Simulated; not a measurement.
**Ta2NS2 MXene bilayer (AA) in a perpendicular field**

What dipole does a perpendicular field induce in the Ta2NS2 MXene bilayer (AA)? A positive field points along +c.

Main program and level: unnamed code; plane-wave DFT, PBE-D3(BJ), built-in PAW, in the first sound run; inputs show where later runs differ.

## 1. Starting point

The cell holds 10 atoms: 4 S, 4 Ta and 2 N. Cell: a = 3.155 Å, b = 3.155 Å, c = 61.588 Å, α = 90.0°, β = 90.0°, γ = 120.0°. Regions: layer 1: Ta2NS2 MXene, 5 atoms (2 S, 2 Ta and 1 N); layer 2: Ta2NS2 MXene, 5 atoms (2 S, 2 Ta and 1 N). Vacuum lies along c.

## 2. Relaxation

The starting cell is a guess, so the in-plane lattice and the atoms are relaxed first, with the slab cut off from its images along the normal.

Contents of input.yaml:

```yaml
crystal:
  lattice:
    - [3.15458, 0.0, 0.0]
    - [-1.57729, 2.7319464183, 0.0]
    - [0.0, 0.0, 61.588326208]
  atoms:
    - { symbol: S, position: [0.3333333333, 0.6666666667, 0.3758829217] }
    - { symbol: Ta, position: [0.6666666667, 0.3333333333, 0.4055536149], spin: 1.0 }
    - { symbol: "N", position: [0.0, 0.0, 0.4257638284] }
    - { symbol: Ta, position: [0.3333333333, 0.6666666667, 0.445974042], spin: 1.0 }
    - { symbol: S, position: [0.6666666667, 0.3333333333, 0.4756447351] }
    - { symbol: S, position: [0.3333333333, 0.6666666667, 0.5243552649] }
    - { symbol: Ta, position: [0.6666666667, 0.3333333333, 0.554025958], spin: -1.0 }
    - { symbol: "N", position: [0.0, 0.0, 0.5742361716] }
    - { symbol: Ta, position: [0.3333333333, 0.6666666667, 0.5944463851], spin: -1.0 }
    - { symbol: S, position: [0.6666666667, 0.3333333333, 0.6241170783] }
  periodic: [true, true, false]
magnetization:
  spin_polarized: true
kpoints:
  mp_grid: { grid: [12, 12, 1] }
hamiltonian:
  xc: pbe
  dispersion: d3bj
scf:
  occupations: { method: fermi_dirac, width: 0.05 }
  convergence: { dr2_threshold: 1.0e-09 }
relax:
  f_tol: 0.004
  max_steps: 90
  cell: {}
output:
  write_potential: true
  write_density: true
  volumetric_format: npy
```

Launch:

```console
$ dft run input.yaml --threads 4 --pin off --max-ram 12288MiB --backend cpu --events-out ev --progress --plain --runs-dir out
```

Numbers of over 12 decimals in the logs are rounded to 6 here.

What it wrote:

```text
Warning: relax.cell: scf.convergence.dr2_threshold = 1e-9 eV is looser than the 1.56372302043e-10 eV advised for a relaxation that steers and ends on the stress (1e-10 eV for each atom of the cell: 10, times the square of relax.cell.stress_2d_tol = 0.05 N/m over 25.3 Å (the atoms' height at the walk's start and 5 Å past either face), 1.977e-2 GPa, over a crystal's default 0.05). What an SCF threshold leaves in a stress goes as its square root, and in the free energy as the threshold itself, and one threshold admits the most on a small cell: [figures from the program's tests cut] Set scf.convergence.dr2_threshold to 1.56372302043e-10 eV or tighter. [rest of the remark cut]
Engine: dft, x86_64-unknown-linux-gnu
Pseudopotentials: kind: paw
Pseudopotential: S, paw, valence charge 6, recommended cutoff 420 eV (normal), S.paw
Pseudopotential: Ta, paw, valence charge 13, recommended cutoff 420 eV (normal), Ta.paw
Pseudopotential: N, paw, valence charge 5, recommended cutoff 420 eV (normal), N.paw
Functional definition: PBE
  parameter kappa = 0.804
  parameter beta = 0.066725
  exchange = pbe_x(kappa = kappa, mu = beta*pi^2/3)
  correlation = pbe_c(beta = beta)
Crystal: 10 atoms, lattice volume = 530.777 Å³
Basis set: ecut = 420 eV, 10261 PW (Γ), exchange–correlation on 48×48×864 points (8 copies of the dense FFT grid, shifted against one another)
Bands: 55, of which v1, the nominal top of the filled ones, is band 43 counted from 1 (42 counted from 0)
Symmetry: 6 space group operations
Space group: P3m1 (ITA 156), of the structure as read, at distance tolerance 8.1e-5 Å
Magnetic group: BNS 164.87 (UNI 1317), of the structure as read, at distance tolerance 8.1e-5 Å
k-points: 19 of 144 (time reversal used)
Non-local potential: S, projectors of the file, l = 0: 2, l = 1: 2, l = 2: 2
Non-local potential: Ta, projectors of the file, l = 0: 3, l = 1: 2, l = 2: 2, l = 3: 1
Non-local potential: N, projectors of the file, l = 0: 2, l = 1: 2, l = 2: 1
PAW form: soft (Blöchl's): semilocal exchange-correlation on the pseudo side does not see the compensation charge
PAW one-centre angular grid: S, 110 points (default); XC on 64 Gauss nodes
PAW one-centre angular grid: Ta, 590 points (default); XC on 64 Gauss nodes
PAW one-centre angular grid: N, 110 points (default); XC on 64 Gauss nodes
Initial density: superposition of atomic densities (neutral atoms: chi_scale 0, normalization atom)
Starting moments: Σ|m| = 4 μB on 4 of 10 sites
Starting magnetic order: antiferromagnet; an inversion exchanges its spin sublattices: spin-degenerate at every k-point
Initial wavefunctions: pseudopotential atomic-orbital guess
Functional: x = pbe(κ = 0.804, μ = 0.219515), c = pbe(β = 0.066725)
SCF iter   1: F=—  HF=-44121.403223 eV  |F-HF|=—  |Δ(HF+E_count)|=         —  Δρ=2.48e-2 (↑2.48e-2 ↓2.48e-2)  dr2=1.58e1  dr2_m=2.52e-1  M=0.000 μB ∫|m|=1.753 μB  β_m=0.30  ethr=3.10e-3  ⟨swp⟩=12.3  Hψ=14448  notcnv=0  defer=30
Mixer restart at iter 1: flushing history
preconditioner: auto → LDOS  [metal: Δε(μ)=0.036 eV  Ē_g=9.341 eV  σ=0.050 eV  W_gap=0.17  n_scr=38 (ndim 8)  ℏωp=11.8 eV  f_vac=0.691  D(μ)=5.21/eV (n_scr^D=26)]
spin=Collinear: LDOS preconditioning applied to the charge; magnetization (m = ρ↑ − ρ↓) channel mixes plain (no charge-response kernel on spin).
SCF iter   2: F=—  HF=-44119.097999 eV  |F-HF|=—  |Δ(HF+E_count)|=    2.31e0  Δρ=1.70e-2 (↑1.70e-2 ↓1.70e-2)  dr2=7.47e0  dr2_m=1.62e-1  M=-0.000 μB ∫|m|=1.463 μB  β_m=0.59  ethr=3.10e-3  ⟨swp⟩=3.7  Hψ=4193  notcnv=0  defer=148
SCF iter   3: F=—  HF=-44117.625714 eV  |F-HF|=—  |Δ(HF+E_count)|=    1.47e0  Δρ=3.05e-3 (↑3.00e-3 ↓3.05e-3)  dr2=1.29e-1  dr2_m=1.61e-2  M=-0.001 μB ∫|m|=0.696 μB  β_m=0.61  ethr=3.10e-3  ⟨swp⟩=4.9  Hψ=5105  notcnv=0  defer=148
SCF iter   4: F=—  HF=-44117.712752 eV  |F-HF|=—  |Δ(HF+E_count)|=         —  Δρ=2.00e-3 (↑1.98e-3 ↓2.00e-3)  dr2=1.06e-2  dr2_m=1.47e-2  M=-0.000 μB ∫|m|=0.287 μB  β_m=0.61  ethr=1.50e-4  ⟨swp⟩=5.0  Hψ=5587  notcnv=0  defer=118
SCF iter   5: F=—  HF=-44117.719567 eV  |F-HF|=—  |Δ(HF+E_count)|=   6.81e-3  Δρ=9.21e-4 (↑9.18e-4 ↓9.21e-4)  dr2=1.12e-3  dr2_m=3.74e-3  M=-0.000 μB ∫|m|=0.162 μB  β_m=0.80  ethr=1.23e-5  ⟨swp⟩=3.4  Hψ=4815  notcnv=0  defer=118
SCF iter   6: F=—  HF=-44117.722341 eV  |F-HF|=—  |Δ(HF+E_count)|=   2.77e-3  Δρ=1.83e-4 (↑1.78e-4 ↓1.83e-4)  dr2=1.41e-4  dr2_m=1.36e-4  M=-0.000 μB ∫|m|=0.038 μB  β_m=0.84  ethr=1.30e-6  ⟨swp⟩=3.6  Hψ=5242  notcnv=0  defer=118
SCF iter   7: F=—  HF=-44117.722477 eV  |F-HF|=—  |Δ(HF+E_count)|=   1.36e-4  Δρ=5.06e-5 (↑5.06e-5 ↓4.92e-5)  dr2=1.14e-5  dr2_m=9.58e-6  M=-0.000 μB ∫|m|=0.011 μB  β_m=0.84  ethr=1.64e-7  ⟨swp⟩=3.4  Hψ=4985  notcnv=0  defer=118
SCF iter   8: F=—  HF=-44117.722492 eV  |F-HF|=—  |Δ(HF+E_count)|=   1.55e-5  Δρ=1.24e-5 (↑1.24e-5 ↓1.23e-5)  dr2=1.04e-6  dr2_m=5.07e-7  M=-0.000 μB ∫|m|=0.002 μB  β_m=0.84  ethr=1.33e-8  ⟨swp⟩=3.5  Hψ=5176  notcnv=0  defer=118
SCF iter   9: F=—  HF=-44117.722493 eV  |F-HF|=—  |Δ(HF+E_count)|=   1.10e-6  Δρ=3.15e-6 (↑3.10e-6 ↓3.15e-6)  dr2=8.44e-8  dr2_m=3.75e-8  M=-0.000 μB ∫|m|=0.000 μB  β_m=0.89  ethr=1.21e-9  ⟨swp⟩=3.0  Hψ=4740  notcnv=0  defer=118
SCF iter  10: F=—  HF=-44117.722494 eV  |F-HF|=—  |Δ(HF+E_count)|=   2.11e-7  Δρ=7.87e-7 (↑7.87e-7 ↓7.50e-7)  dr2=1.50e-8  dr2_m=1.78e-9  M=0.000 μB ∫|m|=0.000 μB  β_m=0.87  ethr=9.81e-11  ⟨swp⟩=3.3  Hψ=4908  notcnv=0  defer=118
SCF iter  11: F=—  HF=-44117.722494 eV  |F-HF|=—  |Δ(HF+E_count)|=   2.28e-8  Δρ=2.95e-7 (↑2.85e-7 ↓2.95e-7)  dr2=2.01e-9  dr2_m=2.65e-10  M=0.000 μB ∫|m|=0.000 μB  β_m=0.84  ethr=1.74e-11  ⟨swp⟩=3.4  Hψ=4564  notcnv=0  defer=118
SCF iter  12: F=-44117.722494 eV  HF=-44117.722494 eV  |F-HF|=4.00e-10  |Δ(HF+E_count)|=   5.09e-9  Δρ=9.27e-8 (↑9.14e-8 ↓9.27e-8)  dr2=5.08e-11  dr2_m=3.58e-11  M=0.000 μB ∫|m|=0.000 μB  ethr=1.16e-12  ⟨swp⟩=9.7  Hψ=18364  notcnv=0
WARN: the starting moments were not kept: the SCF closed with an absolute magnetisation of 1.6e-5 μB, where they sum to 4 μB in size (4 sites). That is at most 0.1 of that sum. Measured as dr2_m measures the in/out step, that magnetisation stands 9.1e-12 eV from none, at or under the dr2_threshold of 1.0e-9 eV: it is no larger than a step whose dr2_m would equal this threshold. The system may hold no moment; this SCF [...]
SCF 1 converged in 12 iterations: F = -44117.722494 eV  dr2 = 5.08e-11
  greatest PAW one-centre occupation: 0.999 electrons in one spin orbital (limit 2), on the Ta atom at site 3 (counted from 0), in its partial waves of l = 0
[...]
relax step  10: F+E_penalty+E_count = -44119.34964546 eV  Δ(F+E_penalty+E_count) = -3.398e-5 eV  max|allowed force component| = 2.074e-4 eV/Å  Δτ_max = 0.0015 Å  P = -0.002 N/m  Ω = 574.306 Å³  energy of the carried Pulay correction = -1.670e-4 eV  fix = [c, alpha, beta]  reactions: c -0.000 N/m  (6 SCF iters, accepted)
iter 1 solved again at ethr=2.44e-7 eV; its pass at ethr=3.10e-3 eV (dr2=2.10e-4 eV) is discarded
SCF iter   1: F=—  HF=-44119.349360 eV  |F-HF|=—  |Δ(HF+E_count)|=         —  Δρ=8.41e-6 (↑8.41e-6 ↓8.41e-6)  dr2=3.93e-8  dr2_m=2.30e-11  M=-0.000 μB ∫|m|=0.000 μB  β_m=0.65  ethr=2.44e-7  ⟨swp⟩=6.8  Hψ=25608  notcnv=0
eigensolver tolerance schedule: the retry pair's looser diagonalisation over-reported the residual by 5344.16 of it (diagonalisation noise at 0.73 of the residual, at the tolerance the schedule requests for it); recorded, not acted on — ethr = c·dr2/N_el stays at c = 1.0e-1
preconditioner: auto → LDOS  [metal: Δε(μ)=0.089 eV  Ē_g=8.910 eV  σ=0.050 eV  W_gap=0.39  n_scr=34 (ndim 8)  ℏωp=11.4 eV  f_vac=0.719  D(μ)=2.26/eV (n_scr^D=16)]
spin=Collinear: LDOS preconditioning applied to the charge; magnetization (m = ρ↑ − ρ↓) channel mixes plain (no charge-response kernel on spin).
SCF iter   2: F=—  HF=-44119.349721 eV  |F-HF|=—  |Δ(HF+E_count)|=   3.62e-4  Δρ=2.96e-6 (↑2.96e-6 ↓2.96e-6)  dr2=7.39e-9  dr2_m=4.97e-12  M=-0.000 μB ∫|m|=0.000 μB  β_m=0.59  ethr=4.57e-11  ⟨swp⟩=6.9  Hψ=9238  notcnv=0
SCF iter   3: F=—  HF=-44119.349806 eV  |F-HF|=—  |Δ(HF+E_count)|=   8.50e-5  Δρ=9.19e-7 (↑9.19e-7 ↓9.19e-7)  dr2=7.94e-10  dr2_m=9.99e-13  M=-0.000 μB ∫|m|=0.000 μB  β_m=0.64  ethr=8.59e-12  ⟨swp⟩=4.1  Hψ=4628  notcnv=0
SCF iter   4: F=-44119.349828 eV  HF=-44119.349828 eV  |F-HF|=7.84e-7  |Δ(HF+E_count)|=   2.13e-5  Δρ=9.04e-8 (↑9.03e-8 ↓9.04e-8)  dr2=1.17e-10  dr2_m=1.47e-13  M=-0.000 μB ∫|m|=0.000 μB  ethr=1.00e-12  ⟨swp⟩=16.8  Hψ=21005  notcnv=0
the starting moments were not kept: the SCF closed with an absolute magnetisation of 1.0e-6 μB, where they sum to 4 μB in size (4 sites). That is at most 0.1 of that sum. Measured as dr2_m measures the in/out step, that magnetisation stands 3.7e-14 eV from none, at or under the dr2_threshold of 1.0e-9 eV: it is no larger than a step whose dr2_m would equal this threshold.
SCF 11 converged in 4 iterations: F = -44119.349828 eV  dr2 = 1.17e-10
relax step  11: F+E_penalty+E_count = -44119.34982835 eV  Δ(F+E_penalty+E_count) = -1.829e-4 eV  max|allowed force component| = 2.127e-4 eV/Å  Δτ_max = 0.0000 Å  P = -0.002 N/m  Ω = 574.306 Å³  fix = [c, alpha, beta]  reactions: c -0.000 N/m  stress off target by 1.62e-3 N/m on what of the cell is left free  SCF on the basis re-selected at this cell (its energy is not comparable with the rows above)  (4 SCF iters)
basis re-selected at this cell: Δ(F+E_penalty+E_count) = -1.829e-4 eV, ΔP = +0.001 N/m vs the last step (what re-selecting the basis moved, of the pressure what is left beyond the Pulay correction that the steps carried, after the strain that the cell walked since its last selection, with what the two solves' SCF thresholds leave and, on support functions, any second-order correction that the steps lacked; it is no m [...]
WARN: The input density's exchange-correlation potential varies sharply where the density is thin. Do not read a vacuum level from v_tot or v_xc, or from such a field of the output density. On a cell that repeats whose density bears no net charge and no dipole along the vacuum's axis use v_es (v_loc + v_h of the components); under efield.dipole_correction with no amplitude use v_es + v_field, which holds any external [...]
SCF converged after 4 iterations
Magnetization: -0.0000 μB (43.0000 up, 43.0000 down)
Absolute magnetization: 0.0000 μB (∫|ρ↑−ρ↓|, with the PAW one-centre terms)
Spin contamination: 0.0000 ħ² per cell (⟨S²⟩ above its minimum at these occupations)
Per-site moments (μB) at R_I (Å): [(3.713718875868561e-8, 1.020611), (-3.712806081890026e-8, 0.911484), (-3.1953684292748306e-8, 0.911484), (8.567916134346315e-8, 0.911995), (-8.34121823218303e-8, 1.019249), (8.376396405193879e-8, 1.019249), (-8.635488514784639e-8, 0.911995), (3.508801484547075e-8, 0.911484), (3.4478034904875216e-8, 0.911484), (-3.882353754910455e-8, 1.020611)]
Free energy (F): -44119.349828 eV
Harris-Foulkes:  -44119.349828 eV  (|F-HF|=7.84e-7)
Internal energy: -44119.330438 eV  (E = F + TS)
E sigma→0 (E₀):  -44119.340133 eV
Entropy (-TS):   -0.019391 eV (-1.939 meV/atom)
Fermi energy:    -5.036717 eV
--- Per-component energies (eV) ---
  E_band       = -2200.940256
  E_kinetic    = 2162.885789
  E_local      = -736317.002628  (includes V_loc(G=0)·N_el)
  E_nonlocal   = 263.120951
  E_hartree    = 366763.743221
  E_xc         = -1387.895037
  E_vxc        = -1326.107936  (∫ρ·V_xc dr)
  E_paw        = -36243.009055  (= ΣΔE_a)
  E_vpaw       = -511.327226  (= ΣTr[D̂ρ^β])
  E_aug_tail   = 0.000785  (compensation charges beyond the density's cutoff)
  E_ewald      = 360642.688314
  E_disp       = -3.862778  (pairwise vdW)
  E_smearing   = -0.019391  (= −TS)
  E_closure    = 0.000000  (closes the sum)
  Σ components = -44119.349828   (vs F -44119.349828, Δ=0.00e0)
--- Forces (eV/Å), atoms counted from 1 ---
  atom   1  S     -0.00000000     0.00000000     0.00021227
  atom   2  Ta     0.00000000     0.00000000     0.00006583
  atom   3  N      0.00000000    -0.00000000     0.00003557
  atom   4  Ta    -0.00000000     0.00000000     0.00011736
  atom   5  S      0.00000000    -0.00000000     0.00008079
  atom   6  S     -0.00000000     0.00000000    -0.00008070
  atom   7  Ta     0.00000000    -0.00000000    -0.00011723
  atom   8  N     -0.00000000     0.00000000    -0.00003561
  atom   9  Ta     0.00000000     0.00000000    -0.00006576
  atom  10  S      0.00000000    -0.00000000    -0.00021275
  max |Σ_I F_I| component: 2.43e-7 eV/Å
--- 2D stress c σ (N/m, compression-positive) ---
       -0.001619       0.000000       0.000000
        0.000000      -0.001619       0.000000
        0.000000       0.000000      -0.000000
  P = ½ c Tr σ = -0.0016 N/m
--- Band table (eV; the first three rows and the last of 38) ---
  k-point 0 ↑: bands = [... 39 lower, -6.4400, -6.2251, -6.2251, -6.1725, -6.1725, -5.4691, -5.3559, -4.4273, ... 8 higher]
  k-point 1 ↑: bands = [... 39 lower, -6.9617, -6.2308, -6.1790, -5.7041, -5.6563, -5.2307, -5.1103, -4.1261, ... 8 higher]
  k-point 2 ↑: bands = [... 39 lower, -7.2949, -6.8187, -6.6915, -5.2692, -5.2192, -4.8518, -4.7110, -3.8811, ... 8 higher]
  k-point 18 ↓: bands = [... 39 lower, -8.7491, -5.2350, -5.2350, -5.2185, -5.2185, -4.6770, -4.4607, -2.5196, ... 8 higher]
  the weakly bound empty levels are not read free of the cell's end (no_gap_told)
--- Relaxed structure (9 steps of the walk, 9 accepted, 2 SCFs on fresh bases) ---
  F+E_penalty+E_count = -44119.34982835 eV   max|allowed force component| = 2.127e-4 eV/Å   (the final SCF, on the basis selected at the relaxed cell)
  cell:  # Å, volume = 574.3059 Å³
    - [3.281384, 0, 0]
    - [-1.640692, 2.841762, 0]
    - [0, 0, 61.588326208]
  atoms:
    - { symbol: S, position: [0.333333, 0.666667, 0.388017] }
    - { symbol: Ta, position: [0.666667, 0.333333, 0.413856] }
    - { symbol: N, position: [2.7357013065396565e-18, 5.471402613079313e-18, 0.432322] }
    - { symbol: Ta, position: [0.333333, 0.666667, 0.450827] }
    - { symbol: S, position: [0.666667, 0.333333, 0.476583] }
    - { symbol: S, position: [0.333333, 0.666667, 0.523417] }
    - { symbol: Ta, position: [0.666667, 0.333333, 0.549173] }
    - { symbol: N, position: [-2.73570129090194e-18, -5.471402581803884e-18, 0.567678] }
    - { symbol: Ta, position: [0.333333, 0.666667, 0.586144] }
    - { symbol: S, position: [0.666667, 0.333333, 0.611983] }
```

It took 3.8 min on 4 threads of Intel Xeon Platinum 8559C (Emerald Rapids), shared host; peak memory 1.8 GiB; 15 min of CPU time.

Step by step:

```csv
step,energy less that of the first step (eV),largest force component (eV/Å),volume (Å³)
1,0.0000,2.3981,530.78
2,-1.0591,0.9268,538.31
3,-1.4996,0.6989,573.35
4,-1.5726,0.2507,571.97
5,-1.6065,0.1603,573.97
6,-1.6083,0.0210,573.98
7,-1.6086,0.0023,573.65
8*,-1.6272,0.0026,573.65
9,-1.6271,0.0074,574.40
10,-1.6272,0.0002,574.31
11*,-1.6273,0.0002,574.31
```

Relaxation steps marked * repeat the geometry before them on a plane-wave basis chosen anew for their cell, so energy and pressure can jump there.

Forces are held to the 6 operations that the run works with; a distortion that breaks them can't arise in this run.

| cell as run | before | after | change |
| --- | --- | --- | --- |
| a (Å) | 3.155 | 3.281 | +4.0 % |
| b (Å) | 3.155 | 3.281 | +4.0 % |

The atoms that moved most (Å, along periodic axes as changes of fractional coordinates times the final cell, across vacuum about the mean position):

| atom | dx | dy | dz | length |
| --- | --- | --- | --- | --- |
| S10 | 0.000 | 0.000 | -0.747 | 0.747 |
| S1 | 0.000 | 0.000 | 0.747 | 0.747 |
| Ta9 | 0.000 | 0.000 | -0.511 | 0.511 |
| Ta2 | 0.000 | 0.000 | 0.511 | 0.511 |
| N3 | 0.000 | 0.000 | 0.404 | 0.404 |
| N8 | 0.000 | 0.000 | -0.404 | 0.404 |
| Ta7 | 0.000 | 0.000 | -0.299 | 0.299 |
| Ta4 | 0.000 | 0.000 | 0.299 | 0.299 |

Numbers from this step:

- energy at zero smearing: -44119.3401 eV

The lattice constant a goes from 3.155 to 3.281 Å.

(Part 1 of 4 ends here.)

[Logs are printed without paths, hosts, clocks, repeated set-up lines and the standing remarks that a program may print on its own settings, such as how far it seeks lower states.]

[Hosts, paths, dates, database ids (printed as entryN), source tags and the programs' standing remarks are cut or masked in the printed files.]

[Maps of the electrostatic potential energy from the program leave out the sawtooth potential of an applied field or a dipole correction, so their vacuum need not be flat; planar profiles and work functions include it.]
